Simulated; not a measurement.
# 1T-PtSeTe monolayer in a perpendicular field, part 2 of 2

Aim: how the 1T-PtSeTe monolayer screens a field along its normal, and what the field does to its bands. A positive field points along +c.

Plane-wave DFT, PBE-D3(BJ), built-in PAW (set soft_1); PAW set soft_1.

So far. Step 2 (Relaxation): The lattice constant a goes from 3.885 to 3.846 Å.

## 3. Single point, field 0

A sawtooth potential applies the field, turning back in the middle of the vacuum. With the dipole correction the typed value is the field outside the slab. The induced dipole is small, so the SCF threshold is tight.

The cell differs from the one that the last finished run ended in (c 35.632 → 20.732 Å).

File input.yaml:

```yaml
crystal:
  lattice:
    - [3.8463311097, 0.0, 0.0]
    - [-1.9231655549, 3.3310204524, 0.0]
    - [0.0, 0.0, 20.7322811747]
  atoms:
    - { symbol: Te, position: [0.6666666667, 0.3333333333, 0.4341056309] }
    - { symbol: Pt, position: [0.0, 0.0, 0.5030157273] }
    - { symbol: Se, position: [0.3333333333, 0.6666666667, 0.5658943691] }
kpoints:
  mp_grid: { grid: [12, 12, 1] }
  band_path:
    path: [[0, 0, 0], [0.5, 0, 0], [0.33333333, 0.33333333, 0], [0, 0, 0]]
    npoints: 16
hamiltonian:
  xc: pbe
  dispersion: d3bj
  pseudopotentials: { kind: paw, paw: { folder: soft_1 } }
scf:
  occupations: { method: fermi_dirac, width: 0.02585 }
  convergence: { dr2_threshold: 1.0e-10 }
efield:
  axis: 3
  dipole_correction: true
  ramp_position: 0.97
  ramp_width: 0.06
  amplitude: 0
output:
  dos: { projected: true, e_range: [-6, 5] }
  write_potential: true
  write_density: true
  volumetric_format: npy
  elf: true
```

Run with:

```console
$ dft run input.yaml --threads 2 --pin off --max-ram 3072MiB --backend cpu --events-out ev --progress --plain --runs-dir out
```

Numbers of over 12 decimals in the logs are rounded to 6 here.

The program printed:

```text
[...]
Crystal: 3 atoms, lattice volume = 265.626 Å³
Basis set: ecut = 420 eV, 5181 PW (Γ)
Bands: 30, of which v1, the nominal top of the filled ones, is band 25 counted from 1 (24 counted from 0)
Symmetry: 6 space group operations
[...]
k-points: 19 of 144 (time reversal used)
[...]
SCF iter   1: F=—  HF=-24976.530011 eV  |F-HF|=—  |Δ(HF+E_count)|=         —  Δρ=3.47e-2  dr2=3.77e0  ethr=3.10e-3  p=0.000 e·Å  D=1.17e-7 V/Å  ΔV_dip=-0.00 eV  dr2_dipole=1.39e-1  V_vac-E_F(+/−)=4.80/4.80 eV  ⟨swp⟩=10.3  Hψ=3041  notcnv=0
efield: sawtooth ramp at fractional position 0.9700 (set: `efield.ramp_position`, or a place that a band, a saddle search or an elastic batch's reference lends), width 0.0600; the density the first Hamiltonian is built on has a dipole p = 0.000 e·Å; the dipole correction subtracts the counter field D = 1.17e-7 V/Å, which shifts the + side's vacuum level by -0.00 eV against the − side's; the planar-averaged density in the ramp window peaks in size at 4.6e-6 e/Å³
[...]
SCF iter   2: F=—  HF=-24976.335581 eV  |F-HF|=—  |Δ(HF+E_count)|=   1.94e-1  Δρ=2.02e-2  dr2=3.71e0  ethr=3.10e-3  p=-0.133 e·Å  D=-9.03e-2 V/Å  ΔV_dip=1.87 eV  dr2_dipole=4.51e-1  V_vac-E_F(+/−)=6.10/4.23 eV  ⟨swp⟩=3.4  Hψ=1348  notcnv=0  defer=19
[...]
SCF iter  14: F=-24975.862325 eV  HF=-24975.862325 eV  |F-HF|=3.64e-12  |Δ(HF+E_count)|=  2.91e-11  Δρ=6.87e-8  dr2=2.73e-11  ethr=1.00e-12  p=-0.056 e·Å  D=-3.84e-2 V/Å  ΔV_dip=0.80 eV  dr2_dipole=3.84e-13  V_vac-E_F(+/−)=5.09/4.29 eV  ⟨swp⟩=2.0  Hψ=825  notcnv=0
SCF 1 converged in 14 iterations: F = -24975.862325 eV  dr2 = 2.73e-11
[...]
NSCF: frozen V_eff on 49 k-points
efield: sawtooth ramp at fractional position 0.9700 (kept from the solve that this one continues, or follows in the run), width 0.0600; the density the first Hamiltonian is built on has a dipole p = -0.056 e·Å; the dipole correction subtracts the counter field D = -3.84e-2 V/Å, which shifts the + side's vacuum level by +0.80 eV against the − side's; the planar-averaged density in the ramp window peaks in size at 4.7e-6 e/Å³
[...]
SCF converged after 14 iterations
Free energy (F): -24975.862325 eV
[...]
Internal energy: -24975.862325 eV  (E = F + TS)
E sigma→0 (E₀):  -24975.862325 eV
Fermi energy:    -0.184952 eV
Dipole field:    D = -0.038426 V/Å  (p = -0.056407 e·Å, saw-weighted, corrected)
Work function:   Φ+ = 5.0851 eV   Φ− = 4.2884 eV
Levels:          The Fermi level and band energies are counted from a zero that moves with the ramp; work functions are not
[...]
--- Band table (eV; the first three rows and the last of 19) ---
  k-point 0: bands = [... 21 lower, -2.4348, -1.3128, -0.6537, -0.6537, 2.0461, 2.0461, 3.1533, 4.1670, ... 1 higher]
  k-point 1: bands = [... 21 lower, -2.5703, -1.2473, -0.8072, -0.6841, 1.5046, 1.9215, 3.3785, 4.3570, ... 1 higher]
  k-point 2: bands = [... 21 lower, -2.9232, -1.2744, -0.8950, -0.8370, 0.6283, 1.7034, 3.8162, 4.6352, ... 1 higher]
  k-point 18: bands = [... 21 lower, -3.6167, -3.0077, -2.1106, -1.9374, 0.3147, 1.0721, 4.2945, 6.0940, ... 1 higher]
```

It took 16 s on 2 threads of Arm Neoverse V2, shared host; peak memory 0.59 GiB.

This step gave:

* gap on the k-mesh: 0.9645 eV
* dipole along the normal: -0.05641 e·Å
* gap along the path: 0.9569 eV
* smallest direct gap along the path: 1.290 eV
* step between the vacuum levels: 0.7966 eV
* ionisation energy, upper face: 5.554 eV
* electron affinity, upper face: 4.597 eV
* ionisation energy, lower face: 4.757 eV
* gap, the smaller of path and mesh: 0.9569 eV

Running mean over a fixed 2.7 Å (it still follows the layers) of the planar mean; the ramp of the sawtooth is left out. The electron's electrostatic potential energy less the Fermi level by z:

z (Å), electron's electrostatic potential energy less the Fermi level (eV) and a bar from the least value:
```
      3.0       4.29 ############################
      3.5       4.29 ############################
      4.0       4.29 ############################
      4.5       4.29 ############################
      5.0       4.28 ############################
      5.5       4.26 ############################
      6.0       4.20 ############################
      6.5       3.94 ###########################
      7.0       2.96 #########################
      7.5       1.16 #####################
      8.0      -0.73 #################
      8.5      -3.04 ############
      9.0      -5.67 ######
      9.5      -7.97 #
     10.0      -8.48 
     10.5      -7.89 #
     11.0      -6.78 ####
     11.5      -4.66 ########
     12.0      -1.76 ###############
     12.5       0.86 #####################
     13.0       2.55 ########################
     13.5       3.78 ###########################
     14.0       4.71 #############################
     14.5       5.00 ##############################
     15.0       5.06 ##############################
     15.5       5.08 ##############################
     16.0       5.08 ##############################
     16.5       5.08 ##############################
     17.0       5.08 ##############################
     17.5       5.09 ##############################
```

The density of states has structure finer than the step of the table below, so its rows give means over 0.25 eV, whole bins alone (the curve runs from -6 to 2.46 eV). Peaks (eV: height): -5.640: 12.0, -5.390: 12.9, -4.290: 7.89, -4.130: 7.50, -4.070: 10.6, -3.080: 18.3, -2.830: 10.4.

Density of states against energy, zero at the Fermi level of the run, which the smearing sets inside the gap; means over each step:

```csv
energy (eV),density of states (states/eV a cell)
-5.75,2.32
-5.50,4.15
-5.25,7.11
-5.00,3.83
-4.75,1.90
-4.50,2.43
-4.25,4.61
-4.00,4.41
-3.75,3.61
-3.50,0.996
-3.25,1.77
-3.00,5.60
-2.75,3.20
-2.50,1.24
-2.25,2.25
-2.00,3.44
-1.75,2.66
-1.50,2.90
-1.25,2.51
-1.00,2.58
-0.75,2.76
-0.50,0.868
-0.25,0
0.00,0
0.25,0
0.50,1.36
0.75,3.53
1.00,1.57
1.25,2.52
1.50,4.24
1.75,2.38
2.00,0.523
2.25,0.129
```

Projected DOS per atom over height of the atomic layer and energy from the Fermi level. Layers: Te Pt Se from below.

Ten even steps from '_' (0.00 states/eV) to '@' (3.85 states/eV), each cell a mean:
```
______
..__..
--::--
......
::::::
______
______
______
::__--
::..::
::::::
::::::
......
..--..
..@@__
__::__
__##..
::**::
..::__
::++::
--@@--
..::__
```
Columns: height of the atomic layer (Å) from 9 to 11.7; rows upwards: energy from the Fermi level (eV) from -5.96 to 2.41.

Electronic bands along the path, in eV, zero at the Fermi level of the run, which the smearing sets inside the gap:

```csv
point,band 22,band 23,band 24,band 25,band 26,band 27,band 28,band 29
Γ,-2.25,-1.13,-0.47,-0.47,2.23,2.23,3.34,4.35
halfway,-3.01,-1.47,-1.01,-0.89,0.54,1.78,4.21,4.53
M,-3.12,-2.82,-2.37,-2.05,1.50,1.87,3.26,4.98
halfway,-3.25,-2.99,-2.02,-1.72,0.88,1.47,4.02,6.10
K,-3.43,-2.82,-1.93,-1.75,0.50,1.26,4.48,6.28
halfway,-3.07,-1.62,-1.57,-0.70,0.83,1.06,4.75,5.02
Γ,-2.25,-1.13,-0.47,-0.47,2.23,2.23,3.34,4.35
```

Electrostatic potential energy in the ca plane at fractional y = 0.000, with atoms of Pt within 0.2 Å of it. With pseudopotentials it is smooth inside the atoms' cores, unlike the true potential.

Values in eV, 6 rows by 16 columns, each cell a mean:
```
  4   4   4   4   4   4   3   0 -34 -31   2   4   5   5   5   5
  4   4   4   4   4   4   2  -1  -8  -7   2   4   5   5   5   5
  4   4   4   4   4   4   1  -6  -1   0  -2   3   5   5   5   5
  4   4   4   4   4   4   1  -5  -1   0  -1   4   5   5   5   5
  4   4   4   4   4   4   3   0 -17 -15   2   4   5   5   5   5
  4   4   4   4   4   4   4   0 -37 -34   1   4   5   5   5   5
```
Columns run along c (16.0 Å, from fractional 0.08 to 0.85 of the cell; values clipped at the 3rd and 97th percentile), rows up along a (3.8 Å). Atoms in or near the plane, at fractional coordinates: Pt at (0.50, 0.00).

ELF in the ca plane at fractional y = 0.000, with atoms of Pt within 0.2 Å of it. It is the smooth field of the valence electrons, not physical close to the nuclei.

Ten even steps from '0' (0.00) to '9' (0.70), each cell a mean:
```
00000000000000000001346888753100000000000000
00000000000000000123444676433210000000000000
00000000000000012456665444455542100000000000
00000000000000136898776433578876310000000000
00000000000001258998766323689997521000000000
00000000000000247998776423689987420000000000
00000000000000124677776433567764210000000000
00000000000000001234554565444321000000000000
00000000000000000012345787643100000000000000
00000000000000000001347888853100000000000000
```
Columns run along c (16.0 Å, from fractional 0.08 to 0.85 of the cell), rows up along a (3.8 Å). Atoms in or near the plane, at fractional coordinates: Pt at (0.50, 0.00).

Valence density in the ca plane at fractional y = 0.000, with atoms of Pt within 0.2 Å of it. It is the smooth field of the valence electrons, not physical close to the nuclei.

Ten steps, logarithmic in the rise over the least value, from '0' (0 e/Å³) to '9' (11 e/Å³), each cell a mean:
```
00000000000000000001136899742100000000000000
00000000000000000001224677531100000000000000
00000000000000000011223344322110000000000000
00000000000000000112222222222210000000000000
00000000000000000122332212222210000000000000
00000000000000000122332222222210000000000000
00000000000000000012222333222110000000000000
00000000000000000011223565421100000000000000
00000000000000000001135898631100000000000000
00000000000000000001137999742100000000000000
```
Columns run along c (16.0 Å, from fractional 0.08 to 0.85 of the cell), rows up along a (3.8 Å). Atoms in or near the plane, at fractional coordinates: Pt at (0.50, 0.00).

The gap is 0.96 eV, with the valence edge 5.55 eV and the conduction edge 4.60 eV under the upper vacuum level. Spin-orbit coupling, left out in this run, matters for the bands of elements this heavy.

## 4. Atoms held, field 0.1 V/Å

Edit input.yaml of step 3 so:

```diff
@@ -24,7 +24,6 @@
   dipole_correction: true
-  ramp_position: 0.97
-  ramp_width: 0.06
-  amplitude: 0
+  ramp_position: 0.9469
+  ramp_width: 0.0974
+  amplitude: 0.1
 output:
-  dos: { projected: true, e_range: [-6, 5] }
   write_potential: true
@@ -32,2 +31 @@
   volumetric_format: npy
-  elf: true
```

The program printed:

```text
[...]
Crystal: 3 atoms, lattice volume = 265.626 Å³
Basis set: ecut = 420 eV, 5181 PW (Γ)
Bands: 30, of which v1, the nominal top of the filled ones, is band 25 counted from 1 (24 counted from 0)
Symmetry: 6 space group operations
[...]
k-points: 19 of 144 (time reversal used)
[...]
k-point 0: bands = [... 21 lower, -2.4417, -1.3072, -0.6532, -0.6532, 2.0445, 2.0445, 3.0351, 3.9511, ... 1 higher]
  k-point 1: bands = [... 21 lower, -2.5748, -1.2473, -0.8036, -0.6836, 1.5032, 1.9200, 3.2282, 4.1683, ... 1 higher]
  k-point 2: bands = [... 21 lower, -2.9250, -1.2821, -0.8874, -0.8366, 0.6270, 1.7020, 3.6197, 4.5713, ... 1 higher]
  k-point 18: bands = [... 21 lower, -3.6179, -3.0061, -2.1148, -1.9346, 0.3120, 1.0727, 4.2812, 6.0526, ... 1 higher]
[key lines of the parts left out:]
SCF converged after 12 iterations
Free energy (F): -24975.858546 eV
Fermi energy:    -0.185505 eV
Dipole field:    D = -0.013059 V/Å  (p = -0.019170 e·Å, saw-weighted, corrected)
```

Wall time 15 s (2 threads); peak memory 0.52 GiB.

The dipole is -0.0192 e·Å, 0.0372 e·Å from its value without field, and the gap 0.955 eV.

## 5. Single point, field -0.1 V/Å

Edit input.yaml of step 4 so:

```diff
@@ -26,3 +26,3 @@
   ramp_width: 0.0974
-  amplitude: 0.1
+  amplitude: -0.1
 output:
```

The program printed:

```text
[...]
Crystal: 3 atoms, lattice volume = 265.626 Å³
Basis set: ecut = 420 eV, 5181 PW (Γ)
Bands: 30, of which v1, the nominal top of the filled ones, is band 25 counted from 1 (24 counted from 0)
Symmetry: 6 space group operations
[...]
k-points: 19 of 144 (time reversal used)
[...]
k-point 0: bands = [... 21 lower, -2.4225, -1.3129, -0.6486, -0.6486, 2.0533, 2.0533, 3.2398, 4.1367, ... 1 higher]
  k-point 1: bands = [... 21 lower, -2.5602, -1.2419, -0.8051, -0.6790, 1.5117, 1.9287, 3.4917, 4.2584, ... 1 higher]
  k-point 2: bands = [... 21 lower, -2.9158, -1.2612, -0.8971, -0.8317, 0.6352, 1.7105, 3.9758, 4.5125, ... 1 higher]
  k-point 18: bands = [... 21 lower, -3.6099, -3.0037, -2.1007, -1.9345, 0.3229, 1.0772, 4.3125, 6.1361, ... 1 higher]
[key lines of the parts left out:]
SCF converged after 14 iterations
Free energy (F): -24975.869826 eV
Fermi energy:    -0.178804 eV
Dipole field:    D = -0.063764 V/Å  (p = -0.093601 e·Å, saw-weighted, corrected)
```

Elapsed: 16 s, on 2 threads; peak memory 0.52 GiB.

The dipole is -0.0936 e·Å, -0.0372 e·Å from its value without field, and the gap 0.959 eV.

## 6. Response, atoms held

This step: plane-wave DFT, PBE-D3(BJ), built-in PAW (set soft_1); response to a field along the normal, atoms held; PAW set soft_1.

The dipoles give the slope, and the difference of two potentials shows where the field is screened.

This step gave:

```yaml
equivalent_conductor_thickness_p_eps_0ae: 5.256 Å
distance_between_the_outer_atoms: 2.732 Å
```

Table of dipole of the cell by applied field:

```csv
applied field (V/Å),dipole of the cell (e·Å)
-0.1000,-0.0936
0.0000,-0.0564
0.1000,-0.0192
```

Local field over the applied field, running mean. From the potentials at -0.1 and 0.1 V/Å; running mean over 2.5 Å. The local field over applied field by z:

```csv
z (Å),local field over applied field
4.5,0.995
5.0,0.988
5.5,0.969
6.0,0.928
6.5,0.844
7.0,0.709
7.5,0.545
8.0,0.372
8.5,0.213
9.0,0.0973
9.5,0.0361
10.0,0.00974
10.5,0.00889
11.0,0.0371
11.5,0.102
12.0,0.220
12.5,0.381
13.0,0.557
13.5,0.723
14.0,0.857
14.5,0.937
15.0,0.975
15.5,0.990
16.0,0.997
16.5,0.999
```

Electrons, planar mean, per unit field. Table of induced electron density by z:

z (Å), induced electron density (e/Å³ per V/Å) and a bar from the least value:
```
     4.03    0.00001 ###############
     4.32    0.00002 ###############
     4.75    0.00004 ###############
     5.04    0.00006 ###############
     5.47    0.00014 ################
     5.76    0.00024 ################
     6.05    0.00040 #################
     6.48    0.00082 ###################
     6.77    0.00128 #####################
     7.05    0.00191 ########################
     7.49    0.00295 #############################
     7.77    0.00320 ##############################
     8.21    0.00194 ########################
     8.49    0.00104 ####################
     8.78    0.00109 ####################
     9.21    0.00056 ##################
     9.50    0.00020 ################
     9.79   -0.00008 ##############
    10.22   -0.00006 ###############
    10.51   -0.00012 ##############
    10.94    0.00009 ###############
    11.23   -0.00041 #############
    11.52   -0.00070 ############
    11.95   -0.00129 #########
    12.24   -0.00184 ######
    12.53   -0.00297 #
    12.96   -0.00314 
    13.25   -0.00241 ###
    13.68   -0.00131 #########
    13.97   -0.00081 ###########
    14.25   -0.00049 #############
    14.69   -0.00022 ##############
    14.97   -0.00013 ##############
    15.26   -0.00007 ###############
    15.69   -0.00003 ###############
    15.98   -0.00002 ###############
    16.41   -0.00001 ###############
    16.70    0.00000 ###############
```

The smaller of the gaps on the path and on the k-mesh, counted as 0 under 0.03 eV. The gap by applied field:

```csv
applied field (V/Å),gap (eV)
-0.1000,0.959
0.0000,0.957
0.1000,0.955
```

By hand: between -0.1 and 0.1 V/Å the dipole changes by 0.07443 e·Å, a slope of 0.3722 e·Å²/V. A perfect conductor of thickness t has p = ε₀AEt, so t = 180.95 × 0.3722 / 12.812 = 5.26 Å (e/ε₀ = 180.95 V·Å, A in Å²).

The induced dipole is that of a conductor 5.26 Å thick.

## 7. Results

```json
{
 "gap without field": "0.957 eV",
 "ionisation energy, upper face": "5.55 eV",
 "electron affinity, upper face": "4.60 eV",
 "step between the vacuum levels": "0.797 eV",
 "equivalent conductor thickness, atoms held": "5.26 Å"
}
```

The induced dipole equals that of a perfect conductor 5.26 Å thick, while the outer atoms lie 2.73 Å apart; an out-of-plane ε follows only once a thickness t is chosen, by 1 − 1/ε = 5.26 Å / t. The two faces differ: the vacuum level above lies 0.80 eV higher than the one below. The gap stays within 0.01 eV of 0.96 eV over the fields run, up to 0.1 V/Å in size. Semilocal functionals give gaps that are too small, and excitons are not included. Spin-orbit coupling is left out, which matters for the bands of elements this heavy.

[Logs are printed without paths, hosts, clocks, repeated set-up lines and the standing remarks that a program may print on its own settings, such as how far it seeks lower states.]

[Hosts, paths, dates, database ids (printed as entryN), source tags and the programs' standing remarks are cut or masked in the printed files.]

[Maps of the electrostatic potential energy from the program leave out the sawtooth potential of an applied field or a dipole correction, so their vacuum need not be flat; planar profiles and work functions include it.]

[The density of states shown here was stored with 400 of the rows of the run's finer table, so its peaks can read low, often by over a quarter, or be missed, and its means over a window can be off by a tenth or more.]
